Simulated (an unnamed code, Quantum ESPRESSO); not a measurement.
# Work function of Fe(110), 5 layers, part 3 of 6

Wanted: work functions and the surface dipole of Fe(110), 5 layers at several levels, with their cost.

Quantum ESPRESSO 7.5; plane-wave DFT, PBE, GBRV ultrasoft pseudopotentials; geometry and cross-check by the unnamed code with PAW datasets.

So far. Step 4 (Electrostatic potential): The vacuum is flat to 0.4 meV/Å, so its level is well defined. Inside the slab the curve depends on the local part of the pseudopotentials; only the vacuum level has a meaning of its own. Step 5 (Planar and running averages): Where the running mean is not flat inside, average.x's window, rounded to the grid, doesn't match the spacings there.

**6. Valence density**

plot_num = 0 writes the valence density.

Contents of rho.in:

```
&inputpp
  prefix = 'scf'
  outdir = './out'
  filplot = 'rho.dat'
  plot_num = 0
/
```

Run with:

```console
OMP_NUM_THREADS=1 mpirun -n 4 pp.x -in rho.in > rho.out
```

Output:

```text
[banner, memory and clock lines left out]
Program POST-PROC v.7.5 starts

          URL

     ./out/scf.save/

     IMPORTANT: XC functional enforced from input :
     Exchange-correlation= PBE
                           (   1   4   3   4   0   0   0)
     Any further DFT definition will be discarded
     Please, verify this is what you really want

     Check: negative core charge=   -0.000038

     negative rho (up, down):  4.560E-04 8.761E-04

     Calling punch_plot, plot_num =   0
     Writing data to file  rho.dat
     Message from routine chdens:
     namelist plot not found or invalid, exiting
```

Read from the output:

- electrons by integration: 80.00 e

The valence density, planar mean oscillates, so the rows of the table below give means over windows of 1.95 Å about each position, cut where the curve ends. Its maxima inside the range that stand out by 2 % of the span (Å: e/Å³): 8.2: 3.20, 10.0: 3.21, 12.1: 3.21, 14.1: 3.21, 16.0: 3.20. Its minima: 9.0: 0.320, 11.1: 0.312, 13.1: 0.312, 15.1: 0.320.

Mean over planes. Table of valence density, planar mean by z; means over each step:

| z (Å) | valence density, planar mean (e/Å³) |
| --- | --- |
| 2.92 | 1.2e-5 |
| 4.87 | 0.00134 |
| 6.82 | 0.266 |
| 8.77 | 1.39 |
| 10.72 | 1.37 |
| 12.67 | 1.38 |
| 14.62 | 1.39 |
| 16.57 | 1.23 |
| 18.52 | 0.00759 |
| 20.47 | 6.8e-5 |

Valence density in the ca plane at fractional y = 0.000, with atoms of Fe within 0.2 Å of it. It is the smooth field of the valence electrons, not physical close to the nuclei.

Ten steps, logarithmic in the rise over the least value, from '0' (0 e/Å³) to '9' (22 e/Å³), each cell a mean:
```
00000015897311111259973111112699620000000000
00000013675211111236742111112467410000000000
00000001232111211122321112111233210000000000
00000001121111221112211112211122110000000000
00000001222111211122221112111222110000000000
00000012453211111124432111111344310000000000
00000014897311111258963111112589620000000000
00000016998411111269983111113799731000000000
```
Columns run along c (16.0 Å, from fractional 0.21 to 0.87 of the cell), rows up along a (2.5 Å). Atoms in or near the plane, at fractional coordinates: Fe at (0.34, 0.00), Fe at (0.50, 0.00), Fe at (0.66, 0.00).

The density integrates to 80.000 electrons, as the 80 of the input ask.

**7. Projected density of states**

Projections on atomic orbitals tell which layers and orbitals hold the states near the zero of energy.

Contents of pdos.in:

```
&projwfc
  prefix = 'scf'
  outdir = './out'
  filpdos = 'pdos'
  Emin = -3.308
  Emax = 8.692
  DeltaE = 0.1
  ngauss = 0
  degauss = 0.01
/
```

Run with:

```console
OMP_NUM_THREADS=1 mpirun -n 4 projwfc.x -in pdos.in > pdos.out
```

Output:

```text
[banner, memory and clock lines left out]
Program PROJWFC v.7.5 starts

          URL

     ./out/scf.save/

     IMPORTANT: XC functional enforced from input :
     Exchange-correlation= PBE
                           (   1   4   3   4   0   0   0)
     Any further DFT definition will be discarded
     Please, verify this is what you really want

     Check: negative core charge=   -0.000038

     negative rho (up, down):  4.560E-04 8.761E-04

     Gaussian broadening (read from input): ngauss,degauss=   0    0.010000

     Calling projwave ....
     one sub-group per band group will be used

     linear algebra parallelized on   4 procs

  Problem Sizes
  natomwfc =           65
  nx       =           33
  nbnd     =           48
  nkstot   =           86
  npwx     =         1085
  nkb      =           90

     Atomic states used for projection
     (read from pseudopotential files):

     state #   1: atom   1 (Fe ), wfc  1 (l=0 m= 1)
     state #   2: atom   1 (Fe ), wfc  2 (l=1 m= 1)
     state #   3: atom   1 (Fe ), wfc  2 (l=1 m= 2)
     state #   4: atom   1 (Fe ), wfc  2 (l=1 m= 3)
     state #   5: atom   1 (Fe ), wfc  3 (l=2 m= 1)
     state #   6: atom   1 (Fe ), wfc  3 (l=2 m= 2)
     state #   7: atom   1 (Fe ), wfc  3 (l=2 m= 3)
     state #   8: atom   1 (Fe ), wfc  3 (l=2 m= 4)
     state #   9: atom   1 (Fe ), wfc  3 (l=2 m= 5)
     state #  10: atom   1 (Fe ), wfc  4 (l=0 m= 1)
     state #  11: atom   1 (Fe ), wfc  5 (l=1 m= 1)
     state #  12: atom   1 (Fe ), wfc  5 (l=1 m= 2)
     state #  13: atom   1 (Fe ), wfc  5 (l=1 m= 3)
     state #  14: atom   2 (Fe ), wfc  1 (l=0 m= 1)
     state #  15: atom   2 (Fe ), wfc  2 (l=1 m= 1)
     state #  16: atom   2 (Fe ), wfc  2 (l=1 m= 2)
     state #  17: atom   2 (Fe ), wfc  2 (l=1 m= 3)
     state #  18: atom   2 (Fe ), wfc  3 (l=2 m= 1)
     state #  19: atom   2 (Fe ), wfc  3 (l=2 m= 2)
     state #  20: atom   2 (Fe ), wfc  3 (l=2 m= 3)
     state #  21: atom   2 (Fe ), wfc  3 (l=2 m= 4)
     state #  22: atom   2 (Fe ), wfc  3 (l=2 m= 5)
     state #  23: atom   2 (Fe ), wfc  4 (l=0 m= 1)
     state #  24: atom   2 (Fe ), wfc  5 (l=1 m= 1)
     state #  25: atom   2 (Fe ), wfc  5 (l=1 m= 2)
     state #  26: atom   2 (Fe ), wfc  5 (l=1 m= 3)
     state #  27: atom   3 (Fe ), wfc  1 (l=0 m= 1)
     state #  28: atom   3 (Fe ), wfc  2 (l=1 m= 1)
     state #  29: atom   3 (Fe ), wfc  2 (l=1 m= 2)
     state #  30: atom   3 (Fe ), wfc  2 (l=1 m= 3)
     state #  31: atom   3 (Fe ), wfc  3 (l=2 m= 1)
     state #  32: atom   3 (Fe ), wfc  3 (l=2 m= 2)
     state #  33: atom   3 (Fe ), wfc  3 (l=2 m= 3)
     state #  34: atom   3 (Fe ), wfc  3 (l=2 m= 4)
     state #  35: atom   3 (Fe ), wfc  3 (l=2 m= 5)
     state #  36: atom   3 (Fe ), wfc  4 (l=0 m= 1)
     state #  37: atom   3 (Fe ), wfc  5 (l=1 m= 1)
     state #  38: atom   3 (Fe ), wfc  5 (l=1 m= 2)
     state #  39: atom   3 (Fe ), wfc  5 (l=1 m= 3)
     state #  40: atom   4 (Fe ), wfc  1 (l=0 m= 1)
     state #  41: atom   4 (Fe ), wfc  2 (l=1 m= 1)
     state #  42: atom   4 (Fe ), wfc  2 (l=1 m= 2)
     state #  43: atom   4 (Fe ), wfc  2 (l=1 m= 3)
     state #  44: atom   4 (Fe ), wfc  3 (l=2 m= 1)
     state #  45: atom   4 (Fe ), wfc  3 (l=2 m= 2)
     state #  46: atom   4 (Fe ), wfc  3 (l=2 m= 3)
     state #  47: atom   4 (Fe ), wfc  3 (l=2 m= 4)
     state #  48: atom   4 (Fe ), wfc  3 (l=2 m= 5)
     state #  49: atom   4 (Fe ), wfc  4 (l=0 m= 1)
     state #  50: atom   4 (Fe ), wfc  5 (l=1 m= 1)
     state #  51: atom   4 (Fe ), wfc  5 (l=1 m= 2)
     state #  52: atom   4 (Fe ), wfc  5 (l=1 m= 3)
     state #  53: atom   5 (Fe ), wfc  1 (l=0 m= 1)
     state #  54: atom   5 (Fe ), wfc  2 (l=1 m= 1)
     state #  55: atom   5 (Fe ), wfc  2 (l=1 m= 2)
     state #  56: atom   5 (Fe ), wfc  2 (l=1 m= 3)
     state #  57: atom   5 (Fe ), wfc  3 (l=2 m= 1)
     state #  58: atom   5 (Fe ), wfc  3 (l=2 m= 2)
     state #  59: atom   5 (Fe ), wfc  3 (l=2 m= 3)
     state #  60: atom   5 (Fe ), wfc  3 (l=2 m= 4)
     state #  61: atom   5 (Fe ), wfc  3 (l=2 m= 5)
     state #  62: atom   5 (Fe ), wfc  4 (l=0 m= 1)
     state #  63: atom   5 (Fe ), wfc  5 (l=1 m= 1)
     state #  64: atom   5 (Fe ), wfc  5 (l=1 m= 2)
     state #  65: atom   5 (Fe ), wfc  5 (l=1 m= 3)

[... projections of each state ...]
Lowdin Charges:

     Atom #   1: total charge =  15.8755, s =  2.4664, p =  7.0227, d =  6.3864,
                 spin up      =   9.2957, s =  1.2283,
                 spin up      =   9.2957, p =  3.4808, pz=  1.1257, px=  1.1798, py=  1.1752,
                 spin up      =   9.2957, d =  4.5866, dz2=  0.9356, dxz=  0.9352, dyz=  0.9187, dx2-y2=  0.9113, dxy=  0.8858,
                 spin down    =   6.5798, s =  1.2381,
                 spin down    =   6.5798, p =  3.5420, pz=  1.1546, px=  1.1811, py=  1.2062,
                 spin down    =   6.5798, d =  1.7998, dz2=  0.3194, dxz=  0.2740, dyz=  0.4076, dx2-y2=  0.3294, dxy=  0.4693,
                 polarization =   2.7159, s = -0.0098, p = -0.0612, d =  2.7869,
     Atom #   2: total charge =  15.9789, s =  2.4027, p =  7.2063, d =  6.3699,
                 spin up      =   9.1572, s =  1.1897,
                 spin up      =   9.1572, p =  3.5331, pz=  1.1822, px=  1.1756, py=  1.1752,
                 spin up      =   9.1572, d =  4.4344, dz2=  0.8776, dxz=  0.9229, dyz=  0.8587, dx2-y2=  0.9127, dxy=  0.8626,
                 spin down    =   6.8217, s =  1.2130,
                 spin down    =   6.8217, p =  3.6732, pz=  1.2246, px=  1.2219, py=  1.2267,
                 spin down    =   6.8217, d =  1.9355, dz2=  0.4086, dxz=  0.2764, dyz=  0.4828, dx2-y2=  0.3188, dxy=  0.4489,
                 polarization =   2.3356, s = -0.0233, p = -0.1401, d =  2.4989,
     Atom #   3: total charge =  15.9377, s =  2.3966, p =  7.1809, d =  6.3602,
                 spin up      =   9.0961, s =  1.1879,
                 spin up      =   9.0961, p =  3.5220, pz=  1.1744, px=  1.1741, py=  1.1735,
                 spin up      =   9.0961, d =  4.3862, dz2=  0.8814, dxz=  0.9229, dyz=  0.8212, dx2-y2=  0.9053, dxy=  0.8555,
                 spin down    =   6.8416, s =  1.2087,
                 spin down    =   6.8416, p =  3.6589, pz=  1.2189, px=  1.2208, py=  1.2192,
                 spin down    =   6.8416, d =  1.9740, dz2=  0.4110, dxz=  0.2820, dyz=  0.4915, dx2-y2=  0.3301, dxy=  0.4594,
                 polarization =   2.2545, s = -0.0208, p = -0.1369, d =  2.4123,
     Atom #   4: total charge =  15.9789, s =  2.4027, p =  7.2063, d =  6.3699,
                 spin up      =   9.1572, s =  1.1897,
                 spin up      =   9.1572, p =  3.5331, pz=  1.1822, px=  1.1756, py=  1.1752,
                 spin up      =   9.1572, d =  4.4344, dz2=  0.8776, dxz=  0.9229, dyz=  0.8587, dx2-y2=  0.9127, dxy=  0.8626,
                 spin down    =   6.8217, s =  1.2130,
                 spin down    =   6.8217, p =  3.6732, pz=  1.2246, px=  1.2219, py=  1.2267,
                 spin down    =   6.8217, d =  1.9355, dz2=  0.4086, dxz=  0.2764, dyz=  0.4828, dx2-y2=  0.3188, dxy=  0.4489,
                 polarization =   2.3356, s = -0.0233, p = -0.1401, d =  2.4989,
     Atom #   5: total charge =  15.8755, s =  2.4664, p =  7.0227, d =  6.3864,
                 spin up      =   9.2957, s =  1.2283,
                 spin up      =   9.2957, p =  3.4808, pz=  1.1257, px=  1.1798, py=  1.1752,
                 spin up      =   9.2957, d =  4.5866, dz2=  0.9356, dxz=  0.9352, dyz=  0.9187, dx2-y2=  0.9113, dxy=  0.8858,
                 spin down    =   6.5798, s =  1.2381,
                 spin down    =   6.5798, p =  3.5420, pz=  1.1546, px=  1.1811, py=  1.2062,
                 spin down    =   6.5798, d =  1.7998, dz2=  0.3194, dxz=  0.2740, dyz=  0.4076, dx2-y2=  0.3294, dxy=  0.4693,
                 polarization =   2.7159, s = -0.0098, p = -0.0612, d =  2.7869,
     Spilling Parameter:   0.0044
```

Numbers from this step:

| Property | Result |
| --- | --- |
| spilling of the projection | 0.0044 |

Projected DOS an atom, spin up over height of the atomic layer and energy from the Fermi level. Columns are the atomic layers from the bottom up.

Ten even steps from '_' (0.01 states/eV) to '@' (1.97 states/eV), each cell a mean:
```
__________
__________
__________
..::::::..
--======--
++@@@@@@++
@@%%##%%@@
##------##
**::--::**
##++**++##
**++++++**
==++++++==
----------
::==--==::
..::::::..
__________
__________
__________
__________
__________
__________
__________
```
Columns: height of the atomic layer (Å) from 8.10 to 16.0; rows upwards: energy from the Fermi level (eV) from -8.00 to 1.50.

Projected DOS an atom, spin dn over height of the atomic layer and energy from the Fermi level. Columns are the atomic layers from the bottom up.

Ten even steps from '0' (0.01 states/eV) to '9' (1.32 states/eV), each cell a mean:
```
88888
64446
52225
72227
95559
77877
69996
24442
23332
24442
12221
12221
01110
00000
00000
00000
00000
00000
00000
00000
00000
00000
```
Columns: height of the atomic layer (Å) from 8.10 to 16.0; rows upwards: energy from the Fermi level (eV) from -8.00 to 1.50.

The atomic orbitals miss 0.4 % of the occupied states; for empty states the projections can miss much more.

(Continued in part 4 of 6.)

[Logs are printed without paths, hosts, clocks, repeated set-up lines and the standing remarks that a program may print on its own settings, such as how far it seeks lower states.]

[Hosts, paths, dates, database ids (printed as entryN), source tags and the programs' standing remarks are cut or masked in the printed files.]

[Maps of the electrostatic potential energy from the unnamed code leave out the sawtooth potential of an applied field or a dipole correction, so their vacuum need not be flat; planar profiles and work functions include it.]
